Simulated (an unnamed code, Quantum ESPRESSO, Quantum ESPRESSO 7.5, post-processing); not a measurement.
# Thickness dependence of 1T-NiS2

Wanted: polarisability and band edges of 1T-NiS2, layer by layer.

Main program and level: Quantum ESPRESSO 7.5; plane-wave DFT, PBE, GBRV ultrasoft pseudopotentials (geometry by the unnamed code with PAW datasets; geometry under PBE and PBE-D3(BJ)).

This is a report of a sequence of runs, with most program output left out.

**1. The starting structure**

The cell holds 3 atoms: 2 S and 1 Ni. Cell: a = 3.350 Å, b = 3.350 Å, c = 19.037 Å, α = 90.0°, β = 90.0°, γ = 120.0°. It derives from NiS2. Vacuum lies along c.

This run has no spin polarisation, although Ni can carry a moment. A spin-polarised state was not tried and may lie lower.

**2. Geometry from the unnamed code, 1 layer**

The geometry comes first, from a plane-wave PAW code, so that the later runs on this slab share one structure.

File input.yaml:

```yaml
crystal:
  lattice:
    - [3.35, 0.0, 0.0]
    - [-1.675, 2.9011851027, 0.0]
    - [0.0, 0.0, 19.0374127384]
  atoms:
    - { symbol: S, position: [0.6666666667, 0.3333333333, 0.4464892429] }
    - { symbol: Ni, position: [0.0, 0.0, 0.5] }
    - { symbol: S, position: [0.3333333333, 0.6666666667, 0.5535107571] }
kpoints:
  mp_grid: { grid: [12, 12, 1] }
hamiltonian:
  xc: pbe
scf:
  occupations: { method: fermi_dirac, width: 0.05 }
  convergence: { dr2_threshold: 1.0e-08 }
efield:
  axis: 3
  dipole_correction: true
  ramp_position: 0.97
  ramp_width: 0.04
relax:
  f_tol: 0.01
  cell: { fix: [c, alpha, beta] }
output:
  write_potential: true
  write_density: true
  volumetric_format: npy
```

Run with:

```
> dft run input.yaml --threads 4 --pin off --max-ram 8192MiB --backend cpu --events-out ev --progress --plain --runs-dir out
```

The job ended after 8.7 s (4 threads of AMD EPYC 7R13 (Zen 3), shared host; peak memory 0.49 GiB).

The steps of the relaxation:

```csv
step,energy less that of the first step (eV),largest force component (eV/Å),pressure (GPa),volume (Å³)
1,0.0000,2.0033,3.13,185.02
2,-0.2626,0.5479,1.18,181.91
3,-0.2891,0.0770,0.25,183.52
4,-0.2903,0.0039,0.02,184.62
5*,-0.2903,0.0040,0.02,184.62
```

Relaxation steps marked * repeat the geometry before them on a plane-wave basis chosen anew for their cell, so energy and pressure can jump there.

Forces are held to the 6 operations that the run works with; a distortion that breaks them can't arise in this run.

```csv
cell as run,before,after,change
a (Å),3.350,3.346,-0.1 %
b (Å),3.350,3.346,-0.1 %
```

The atoms that moved most (Å, along periodic axes as changes of fractional coordinates times the final cell, across vacuum about the mean position):

```csv
atom,dx,dy,dz,length
S3,0.000,0.000,0.152,0.152
S1,0.000,0.000,-0.152,0.152
```

Final coordinates:

```xyz
3
Lattice="3.3463 0.0000 0.0000 -1.6732 2.8980 0.0000 0.0000 0.0000 19.0374" Properties=species:S:1:pos:R:3
S     1.6732    0.9660    8.3482
Ni    0.0000    0.0000    9.5187
S     0.0000    1.9320   10.6892
```

This step gave:

| Item | Value |
| --- | --- |
| free energy | -7644.5503 eV |
| energy at zero smearing | -7644.5502 eV |
| Fermi energy | -1.653 eV |
| gap by band count | 0.6190 eV |
| symmetry operations | 6 |
| dipole along the normal | 1.76e-5 e·Å |
| vacuum level at the upper face over a Fermi level inside the gap | 5.542 eV |
| vacuum level at the lower face over a Fermi level inside the gap | 5.543 eV |

**3. Ground state, 1 layer: no field**

The zero-field run is the reference. tefield and dipfield are on already, so that all runs share k-points and boundary.

Level of this step: plane-wave DFT, PBE, GBRV ultrasoft pseudopotentials (Quantum ESPRESSO 7.5).

File n1.f0.in:

```
&control
  prefix = 'n1.f0'
  outdir = './out'
  pseudo_dir = './pseudo'
  calculation = 'scf'
  tprnfor = .true.
  tefield = .true.
  dipfield = .true.
/
&system
  ibrav = 0
  nat = 3
  ntyp = 2
  ecutwfc = 40
  ecutrho = 200
  occupations = 'smearing'
  smearing = 'fd'
  degauss = 0.004
  edir = 3
  emaxpos = 0.97
  eopreg = 0.04
  eamp = 0.0
  nbnd = 19
/
&electrons
  conv_thr = 1e-09
  mixing_beta = 0.4
  electron_maxstep = 120
  mixing_mode = 'plain'
/
ATOMIC_SPECIES
  S   32.0600  s_pbe_v1.4.uspp.F.UPF
  Ni  58.6934  ni_pbe_v1.4.uspp.F.UPF
CELL_PARAMETERS angstrom
  3.34631895137629 0.00000000000000 -0.00000000000000
  -1.67315947568815 2.89799722105717 0.00000000000000
  -0.00000000000000 0.00000000000000 19.03741273840000
ATOMIC_POSITIONS crystal
  S   0.666666666667 0.333333333333 0.438514413074
  Ni  -0.000000000000 0.000000000000 0.499999998855
  S   0.333333333333 0.666666666667 0.561485588071
K_POINTS automatic
  12 12 1 0 0 0
```

Run with:

```
> OMP_NUM_THREADS=1 mpirun -n 4 pw.x -nk 4 -in n1.f0.in > n1.f0.out
```

Numbers from this step:

```
free energy                          : -5326.9453 eV
energy at zero smearing              : -5326.9451 eV
Fermi energy                         : -1.674 eV
dipole along the normal              : 0 e·Å
valence top, on the run's zero       : -1.946 eV
conduction bottom, on the run's zero : -1.326 eV
gap by band count                    : 0.6195 eV
```

The run needed 31 iterations to bring the estimated error under 1e-09 Ry; the largest force on any atom, held or free, is 0.02 eV/Å.

**4. Potential by pp.x, 1 layer**

The vacuum level is read from the electrostatic potential (plot_num = 11), averaged over planes.

File n1.f0.pot.in:

```
&inputpp
  prefix = 'n1.f0'
  outdir = './out'
  filplot = 'n1.f0.pot.dat'
  plot_num = 11
/
```

Run with:

```
> OMP_NUM_THREADS=1 mpirun -n 4 pp.x -in n1.f0.pot.in > n1.f0.pot.out
```

Hardware: 4 MPI ranks.

Read from the output:

- slope of the potential above: 5.93e-5 eV/Å
- upper vacuum line continued to the top atoms, over the valence top: 5.818 eV
- slope of the potential below: -5.22e-5 eV/Å
- lower vacuum line continued to the bottom atoms, over the valence top: 5.818 eV
- vacuum level at the upper face over the valence top of the mesh: 5.819 eV
- vacuum level at the lower face over the valence top of the mesh: 5.819 eV

Electrostatic potential energy of an electron, with the sawtooth; zero at the highest filled level of the SCF mesh. Potential energy, planar mean against z:

```csv
z (Å),"potential energy, planar mean (eV)"
0,5.82
1,5.82
2,5.82
3,5.82
4,5.82
5,5.82
6,5.78
7,5.09
8,-7.12
9,-8.01
10,-8.20
11,-7.90
12,5.01
13,5.78
14,5.82
15,5.82
16,5.82
17,5.82
18,5.82
```

**5. Ground state, 1 layer: field 0.1 V/Å**

eamp is the field in Hartree atomic units (1 a.u. = 51.42 V/Å). With dipfield on, it is the field in the vacuum beside an isolated sheet. The run starts from the density of the one before.

n1.f1.in is the input of step 3 with these lines changed:

```diff
@@ -1,3 +1,3 @@
 &control
-  prefix = 'n1.f0'
+  prefix = 'n1.f1'
   outdir = './out'
@@ -21,3 +21,3 @@
   eopreg = 0.04
-  eamp = 0.0
+  eamp = 0.00194469
   nbnd = 19
@@ -29,2 +29,3 @@
   mixing_mode = 'plain'
+  startingpot = 'file'
 /
```

Run with:

```
> cp -r out/n1.f0.save out/n1.f1.save
> OMP_NUM_THREADS=1 mpirun -n 4 pw.x -nk 4 -in n1.f1.in > n1.f1.out
```

Numbers from this step:

- free energy: -5326.9465 eV
- energy at zero smearing: -5326.9463 eV
- Fermi energy: -1.660 eV
- dipole along the normal: 0.02392 e·Å
- valence top, on the run's zero: -1.932 eV
- conduction bottom, on the run's zero: -1.312 eV

**6. Potential by pp.x, 1 layer**

File n1.f1.pot.in:

```
&inputpp
  prefix = 'n1.f1'
  outdir = './out'
  filplot = 'n1.f1.pot.dat'
  plot_num = 11
/
```

Run with:

```
> OMP_NUM_THREADS=1 mpirun -n 4 pp.x -in n1.f1.pot.in > n1.f1.pot.out
```

This step gave:

| Property | Result |
| --- | --- |
| slope of the potential above | 0.1001 eV/Å |
| upper vacuum line continued to the top atoms, over the valence top | 5.713 eV |
| slope of the potential below | 0.09994 eV/Å |
| lower vacuum line continued to the bottom atoms, over the valence top | 5.925 eV |

The slope in the vacuum is 0.100 eV/Å for an applied 0.10 V/Å, as it should be.

**7. Bands along a path, 1 layer: no field**

The density is frozen and the levels are solved along a path.

n1.f0.bands.in is the input of step 5 with these lines changed:

```diff
@@ -1,7 +1,6 @@
 &control
-  prefix = 'n1.f1'
+  prefix = 'n1.f0.bands'
   outdir = './out'
   pseudo_dir = './pseudo'
-  calculation = 'scf'
-  tprnfor = .true.
+  calculation = 'bands'
   tefield = .true.
@@ -21,3 +20,3 @@
   eopreg = 0.04
-  eamp = 0.00194469
+  eamp = 0.0
   nbnd = 19
@@ -25,7 +24,6 @@
 &electrons
-  conv_thr = 1e-09
+  conv_thr = 1e-07
   mixing_beta = 0.4
   electron_maxstep = 120
-  mixing_mode = 'plain'
-  startingpot = 'file'
+  mixing_mode = 'local-TF'
 /
@@ -42,3 +40,7 @@
   S   0.333333333333 0.666666666667 0.561485588071
-K_POINTS automatic
-  12 12 1 0 0 0
+K_POINTS crystal_b
+4
+  0.0000000000 0.0000000000 0.0000000000 12
+  0.5000000000 0.0000000000 0.0000000000 12
+  0.3333333333 0.3333333333 0.0000000000 12
+  0.0000000000 0.0000000000 0.0000000000 1
```

Run with:

```
> cp -r out/n1.f0.save out/n1.f0.bands.save
> cp out/n1.f0.xml out/n1.f0.bands.xml
> OMP_NUM_THREADS=1 mpirun -n 4 pw.x -nk 4 -in n1.f0.bands.in > n1.f0.bands.out
```

Numbers from this step:

* dipole along the normal: 0 e·Å
* valence top, on the run's zero: -1.946 eV
* conduction bottom, on the run's zero: -1.341 eV
* gap by band count: 0.6049 eV

Band numbers count within the set of bands kept for display. Electronic bands along the path, in eV, zero at the highest filled level of the SCF mesh; v1 is the highest filled band, c1 the lowest empty one:

```csv
point,v4,v3,v2,v1,c1,c2,c3,c4
Γ,-1.32,-0.73,0.00,0.00,1.87,1.87,5.00,5.27
halfway,-1.96,-1.14,-0.77,-0.48,0.63,1.68,5.94,6.21
M,-2.10,-2.09,-1.80,-1.80,1.33,1.70,5.32,6.98
halfway,-2.36,-2.12,-1.57,-1.38,0.99,1.26,6.39,8.13
K,-2.88,-2.21,-1.41,-1.41,0.88,0.88,7.02,8.70
halfway,-2.00,-1.28,-1.23,-0.36,0.90,1.12,6.42,6.43
Γ,-1.32,-0.73,0.00,0.00,1.87,1.87,5.00,5.27
```

Along this path the valence top lies at Γ and the conduction bottom between Γ and M.

**8. Polarisability from the dipole between 0 and 0.1 V/A, 1 layer**

This step gave:

| Quantity | Value |
| --- | --- |
| change of slope in the vacuum | 0.09999 eV/Å |
| polarisability a cell | 3.445 Å³ |
| sheet polarisability 4πα/A | 4.464 Å |

Table of change of the potential energy, second field less first by z:

```csv
z (Å),"change of the potential energy, second field less first (eV)"
0.0,-0.364
0.5,-0.678
1.0,-0.628
1.5,-0.578
2.0,-0.528
2.5,-0.478
3.0,-0.428
3.5,-0.378
4.0,-0.328
4.5,-0.278
5.0,-0.228
5.5,-0.179
6.0,-0.131
6.5,-0.0851
7.0,-0.0458
7.5,-0.0189
8.0,-0.00628
8.5,-0.00126
9.0,-1.5e-4
9.5,6.2e-6
10.0,1.6e-4
10.5,0.00108
11.0,0.00572
11.5,0.0175
12.0,0.0436
12.5,0.0826
13.0,0.128
13.5,0.176
14.0,0.226
14.5,0.276
15.0,0.326
15.5,0.376
16.0,0.426
16.5,0.476
17.0,0.526
17.5,0.576
18.0,0.626
18.5,0.593
```

**9. Relaxation with the unnamed code, 2 layers**

Level of this step: plane-wave DFT, PBE-D3(BJ), unnamed-code PAW (unnamed code).

System of this step: 1T-NiS2, 2 layers, AA stacking. The cell holds 6 atoms: 4 S and 2 Ni. Cell: a = 3.350 Å, b = 3.350 Å, c = 24.375 Å, α = 90.0°, β = 90.0°, γ = 120.0°. It derives from NiS2. Vacuum lies along c.

input.yaml, the sections that differ from step 2:

```yaml
crystal:
  lattice:
    - [3.35, 0.0, 0.0]
    - [-1.675, 2.9011851027, 0.0]
    - [0.0, 0.0, 24.3748254768]
  atoms:
    - { symbol: S, position: [0.6666666667, 0.3333333333, 0.3487204455] }
    - { symbol: Ni, position: [0.0, 0.0, 0.3905138266] }
    - { symbol: S, position: [0.3333333333, 0.6666666667, 0.4323072076] }
    - { symbol: S, position: [0.6666666667, 0.3333333333, 0.5676927924] }
    - { symbol: Ni, position: [0.0, 0.0, 0.6094861734] }
    - { symbol: S, position: [0.3333333333, 0.6666666667, 0.6512795545] }
hamiltonian:
  xc: pbe
  dispersion: d3bj
# kpoints, scf, efield, relax, output: as in step 2
```

Run with:

```
> dft run input.yaml --threads 4 --pin off --max-ram 8192MiB --backend cpu --events-out ev --progress --plain --runs-dir out
```

Elapsed: 27 s, on 4 threads; peak memory 0.62 GiB.

The steps of the relaxation:

```csv
step,energy less that of the first step (eV),largest force component (eV/Å),pressure (GPa),volume (Å³)
1,0.0000,1.9543,3.99,236.90
2,-0.5283,0.5572,1.49,230.96
3,-0.6339,0.2293,0.22,232.27
4,-0.6823,0.2038,-0.18,234.44
5,-0.6877,0.0318,0.05,235.95
6,-0.6881,0.0039,0.00,235.51
7*,-0.6880,0.0039,0.00,235.51
```

Relaxation steps marked * repeat the geometry before them on a plane-wave basis chosen anew for their cell, so energy and pressure can jump there.

Forces are held to the 6 operations that the run works with; a distortion that breaks them can't arise in this run.

```csv
cell as run,before,after,change
a (Å),3.350,3.340,-0.3 %
b (Å),3.350,3.340,-0.3 %
```

The atoms that moved most (Å, along periodic axes as changes of fractional coordinates times the final cell, across vacuum about the mean position):

```csv
atom,dx,dy,dz,length
S4,0.000,0.000,-0.562,0.562
S3,0.000,0.000,0.562,0.562
Ni2,0.000,0.000,0.435,0.435
Ni5,0.000,0.000,-0.435,0.435
S1,0.000,0.000,0.268,0.268
S6,0.000,0.000,-0.268,0.268
```

The relaxed structure:

```xyz
6
Lattice="3.3401 0.0000 0.0000 -1.6701 2.8926 0.0000 0.0000 0.0000 24.3748" Properties=species:S:1:pos:R:3
S     1.6701    0.9642    8.7681
Ni    0.0000    0.0000    9.9537
S     0.0000    1.9284   11.0991
S     1.6701    0.9642   13.2757
Ni    0.0000    0.0000   14.4211
S     0.0000    1.9284   15.6067
```

This step gave:

| Item | Value |
| --- | --- |
| free energy | -15290.9177 eV |
| energy at zero smearing | -15290.9086 eV |
| smearing term TS | 0.01821 eV |
| Fermi energy | 0.6650 eV |
| work function of the upper face | 5.472 eV |
| work function of the lower face | 5.472 eV |
| dipole along the normal | 5.76e-6 e·Å |

**10. Self-consistent run, 2 layers: no field**

Level of this step: plane-wave DFT, PBE, GBRV ultrasoft pseudopotentials (Quantum ESPRESSO 7.5).

File n2.f0.in:

```
&control
  prefix = 'n2.f0'
  outdir = './out'
  pseudo_dir = './pseudo'
  calculation = 'scf'
  tprnfor = .true.
  tefield = .true.
  dipfield = .true.
/
&system
  ibrav = 0
  nat = 6
  ntyp = 2
  ecutwfc = 40
  ecutrho = 200
  occupations = 'smearing'
  smearing = 'fd'
  degauss = 0.004
  edir = 3
  emaxpos = 0.97
  eopreg = 0.04
  eamp = 0.0
  nbnd = 34
/
&electrons
  conv_thr = 1e-09
  mixing_beta = 0.4
  electron_maxstep = 120
  mixing_mode = 'plain'
/
ATOMIC_SPECIES
  S   32.0600  s_pbe_v1.4.uspp.F.UPF
  Ni  58.6934  ni_pbe_v1.4.uspp.F.UPF
CELL_PARAMETERS angstrom
  3.34014256792069 0.00000000000000 0.00000000000000
  -1.67007128396034 2.89264831608110 0.00000000000000
  0.00000000000000 0.00000000000000 24.37482547680000
ATOMIC_POSITIONS crystal
  S   0.666666666667 0.333333333333 0.359719935087
  Ni  0.000000000000 -0.000000000000 0.408361135400
  S   0.333333333333 0.666666666667 0.455351168277
  S   0.666666666667 0.333333333333 0.544648828600
  Ni  -0.000000000000 0.000000000000 0.591638864633
  S   0.333333333333 0.666666666667 0.640280068002
K_POINTS automatic
  12 12 1 0 0 0
```

Run with:

```
> OMP_NUM_THREADS=1 mpirun -n 4 pw.x -nk 4 -in n2.f0.in > n2.f0.out
```

Hardware: 4 MPI ranks.

Numbers from this step:

| Item | Value |
| --- | --- |
| free energy | -10653.8130 eV |
| energy at zero smearing | -10653.8025 eV |
| Fermi energy | 0.6349 eV |
| dipole along the normal | -2.08e-5 e·Å |
| valence top, on the run's zero | 1.176 eV |
| conduction bottom, on the run's zero | 0.6359 eV |

By band count these two levels touch or overlap: there is no gap, and they are no band edges.

**11. Electrostatic potential, 2 layers**

File n2.f0.pot.in:

```
&inputpp
  prefix = 'n2.f0'
  outdir = './out'
  filplot = 'n2.f0.pot.dat'
  plot_num = 11
/
```

Run with:

```
> OMP_NUM_THREADS=1 mpirun -n 4 pp.x -in n2.f0.pot.in > n2.f0.pot.out
```

This step gave:

```
work function of the upper face                                       : 5.477 eV
slope of the potential above                                          : 6.22e-5 eV/Å
upper vacuum line continued to the top atoms, over the Fermi level    : 5.477 eV
work function of the lower face                                       : 5.477 eV
slope of the potential below                                          : -5.70e-5 eV/Å
lower vacuum line continued to the bottom atoms, over the Fermi level : 5.476 eV
```

**12. SCF with pw.x, 2 layers: field 0.1 V/Å**

n2.f1.in is the input of step 10 with these lines changed:

```diff
@@ -1,3 +1,3 @@
 &control
-  prefix = 'n2.f0'
+  prefix = 'n2.f1'
   outdir = './out'
@@ -21,3 +21,3 @@
   eopreg = 0.04
-  eamp = 0.0
+  eamp = 0.00194469
   nbnd = 34
@@ -29,2 +29,3 @@
   mixing_mode = 'plain'
+  startingpot = 'file'
 /
```

Run with:

```
> cp -r out/n2.f0.save out/n2.f1.save
> OMP_NUM_THREADS=1 mpirun -n 4 pw.x -nk 4 -in n2.f1.in > n2.f1.out
```

Read from the output:

* free energy: -10653.8153 eV
* energy at zero smearing: -10653.8049 eV
* Fermi energy: 0.6499 eV
* dipole along the normal: 0.04766 e·Å
* valence top, on the run's zero: 1.191 eV
* conduction bottom, on the run's zero: 0.6509 eV

By band count these two levels touch or overlap: there is no gap, and they are no band edges.

**13. Electrostatic potential, 2 layers**

File n2.f1.pot.in:

```
&inputpp
  prefix = 'n2.f1'
  outdir = './out'
  filplot = 'n2.f1.pot.dat'
  plot_num = 11
/
```

Run with:

```
> OMP_NUM_THREADS=1 mpirun -n 4 pp.x -in n2.f1.pot.in > n2.f1.pot.out
```

This step gave:

```
slope of the potential above                                          : 0.1001 eV/Å
upper vacuum line continued to the top atoms, over the Fermi level    : 5.373 eV
slope of the potential below                                          : 0.09994 eV/Å
lower vacuum line continued to the bottom atoms, over the Fermi level : 5.581 eV
```

The slope in the vacuum is 0.100 eV/Å for an applied 0.10 V/Å, as it should be.

**14. Band structure, 2 layers: no field**

n2.f0.bands.in is the input of step 12 with these lines changed:

```diff
@@ -1,7 +1,6 @@
 &control
-  prefix = 'n2.f1'
+  prefix = 'n2.f0.bands'
   outdir = './out'
   pseudo_dir = './pseudo'
-  calculation = 'scf'
-  tprnfor = .true.
+  calculation = 'bands'
   tefield = .true.
@@ -21,3 +20,3 @@
   eopreg = 0.04
-  eamp = 0.00194469
+  eamp = 0.0
   nbnd = 34
@@ -25,7 +24,6 @@
 &electrons
-  conv_thr = 1e-09
+  conv_thr = 1e-07
   mixing_beta = 0.4
   electron_maxstep = 120
-  mixing_mode = 'plain'
-  startingpot = 'file'
+  mixing_mode = 'local-TF'
 /
@@ -45,3 +43,7 @@
   S   0.333333333333 0.666666666667 0.640280068002
-K_POINTS automatic
-  12 12 1 0 0 0
+K_POINTS crystal_b
+4
+  0.0000000000 0.0000000000 0.0000000000 12
+  0.5000000000 0.0000000000 0.0000000000 12
+  0.3333333333 0.3333333333 0.0000000000 12
+  0.0000000000 0.0000000000 0.0000000000 1
```

Run with:

```
> cp -r out/n2.f0.save out/n2.f0.bands.save
> cp out/n2.f0.xml out/n2.f0.bands.xml
> OMP_NUM_THREADS=1 mpirun -n 4 pw.x -nk 4 -in n2.f0.bands.in > n2.f0.bands.out
```

This step gave:

* dipole along the normal: -2.08e-5 e·Å
* valence top, on the run's zero: 1.226 eV
* conduction bottom, on the run's zero: 0.5948 eV

Band numbers count within the set of bands kept for display. The electronic bands at the labelled points (eV, zero at the Fermi level; # counts the bands kept):

```csv
point,#15,#16,#17,#18,#19,#20,#21,#22
Γ,-0.75,-0.40,-0.40,0.54,1.22,1.22,1.61,1.61
halfway,-1.43,-1.35,-1.08,-0.46,0.00,0.91,1.20,1.54
M,-2.44,-2.19,-2.18,-1.38,0.62,0.85,1.20,1.62
halfway,-2.22,-1.99,-1.79,-1.44,0.36,0.55,0.92,1.46
K,-1.96,-1.96,-1.69,-1.69,0.05,0.05,1.25,1.25
halfway,-1.51,-1.43,-1.21,-0.60,0.43,0.64,0.68,1.51
Γ,-0.75,-0.40,-0.40,0.54,1.22,1.22,1.61,1.61
```

By band count these two levels touch or overlap: there is no gap, and they are no band edges.

**15. Polarisability from the dipole between 0 and 0.1 V/A, 2 layers**

Numbers from this step:

* change of slope in the vacuum: 0.10000 eV/Å
* polarisability a cell: 6.866 Å³
* sheet polarisability 4πα/A: 8.929 Å

Change of the potential energy, second field less first against z:

```csv
z (Å),"change of the potential energy, second field less first (eV)"
0,-0.386
1,-0.672
2,-0.572
3,-0.472
4,-0.372
5,-0.272
6,-0.173
7,-0.0795
8,-0.0173
9,-0.00301
10,-0.00284
11,-0.00279
12,-5.2e-4
13,0.00226
14,0.00273
15,0.00268
16,0.00852
17,0.0507
18,0.137
19,0.236
20,0.335
21,0.435
22,0.535
23,0.635
24,0.171
```

(Continued in part 2 of 2.)

[Logs are printed without paths, hosts, clocks, repeated set-up lines and the standing remarks that a program may print on its own settings, such as how far it seeks lower states.]

[Hosts, paths, dates, database ids (printed as entryN), source tags and the programs' standing remarks are cut or masked in the printed files.]

[Maps of the electrostatic potential energy from the unnamed code leave out the sawtooth potential of an applied field or a dipole correction, so their vacuum need not be flat; planar profiles and work functions include it.]
